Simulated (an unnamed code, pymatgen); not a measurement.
# Indexing a powder pattern

The list is the powder pattern of one crystalline phase, taken with X-rays of λ = 0.9626 Å. It contains Bi, Ti and C. Its calculated density is 9.97 g/cm³.

Calculated pattern (pymatgen): kinematic powder X-ray diffraction, neutral independent atoms without anomalous dispersion, Lorentz-polarisation factor of an unpolarised beam without monochromator, isotropic B of 0.54 Å² (Bi), 1.05 Å² (Ti) and 1.49 Å² (C). Listed are lines of intensity 2 or more between 2° and 60°.

```csv
2θ (°),d (Å),I
11.382,4.8536,18.6
16.123,3.4320,12.3
19.780,2.8022,100.0
22.878,2.4268,54.5
25.622,2.1706,10.3
28.116,1.9815,6.4
32.578,1.7160,39.4
34.614,1.6179,5.4
36.551,1.5348,3.1
38.403,1.4634,44.9
40.182,1.4011,13.4
41.899,1.3461,2.4
43.559,1.2972,3.6
46.739,1.2134,6.0
48.267,1.1772,3.0
51.220,1.1135,16.7
52.652,1.0853,15.6
54.056,1.0591,2.1
58.130,0.9907,10.8
```

**Task.** Index the lines, give the cell and say what the absences tell of the space group.

Take 1/d² = (2 sin θ/λ)² for each line. The values are whole multiples N of one number, 0.042450 Å⁻², so the metric is cubic with N = h² + k² + l².

| 2θ (°) | 1/d² (Å⁻²) | N | hkl | a = d√N (Å) |
| --- | --- | --- | --- | --- |
| 11.382 | 0.04245 | 1 | 100 | 4.8536 |
| 16.123 | 0.08490 | 2 | 110 | 4.8537 |
| 19.780 | 0.12735 | 3 | 111 | 4.8536 |
| 22.878 | 0.16979 | 4 | 200 | 4.8537 |
| 25.622 | 0.21225 | 5 | 210 | 4.8536 |
| 28.116 | 0.25471 | 6 | 211 | 4.8535 |
| 32.578 | 0.33961 | 8 | 220 | 4.8535 |
| 34.614 | 0.38205 | 9 | 221, 300 | 4.8536 |
| 36.551 | 0.42451 | 10 | 310 | 4.8535 |
| 38.403 | 0.46695 | 11 | 311 | 4.8536 |
| 40.182 | 0.50939 | 12 | 222 | 4.8536 |
| 41.899 | 0.55186 | 13 | 320 | 4.8535 |
| 43.559 | 0.59429 | 14 | 321 | 4.8536 |
| 46.739 | 0.67921 | 16 | 400 | 4.8535 |
| 48.267 | 0.72165 | 17 | 410, 322 | 4.8536 |
| 51.220 | 0.80654 | 19 | 331 | 4.8536 |
| 52.652 | 0.84901 | 20 | 420 | 4.8535 |
| 54.056 | 0.89144 | 21 | 421 | 4.8536 |
| 58.130 | 1.01879 | 24 | 422 | 4.8536 |

Cell: a = 4.8536 Å; volume 114.3 Å³.

In the true structure no condition holds for general hkl: the lattice is primitive. The space group sets no further condition on zones or rows. Absences alone leave P23, Pm-3, P432, P-43m and Pm-3m; intensities must choose among them.

The cell's mass is ρV/1.6605 = 687 u, which 1 × TiBi3C (686.82 u each) matches.

The structure behind the pattern is TiBi3C in Pm-3m (no. 221):

| site | atom | x | y | z |
| --- | --- | --- | --- | --- |
| 3c | Bi | 1/2 | 0 | 1/2 |
| 1a | Ti | 0 | 0 | 0 |
| 1b | C | 1/2 | 1/2 | 1/2 |

The structure is made up (other elements in a known structure type) and was relaxed with DFT (PBEsol) in that symmetry; it need not be stable.

Wall times of the underlying runs (TiBi3C), all on 4 threads of Arm Neoverse V2, shared host:

| program | run | level | atoms | k-mesh | cutoff | wall time |
| --- | --- | --- | --- | --- | --- | --- |
| pymatgen | X-ray powder pattern | – | – | – | – | 1.5 s |
| unnamed code | cell relaxation | PBEsol | 5 | 6×6×6 | 420 eV | 6 s |

[Logs are printed without paths, hosts, clocks, repeated set-up lines and the standing remarks that a program may print on its own settings, such as how far it seeks lower states.]

[A formula made up here can match a known compound.]
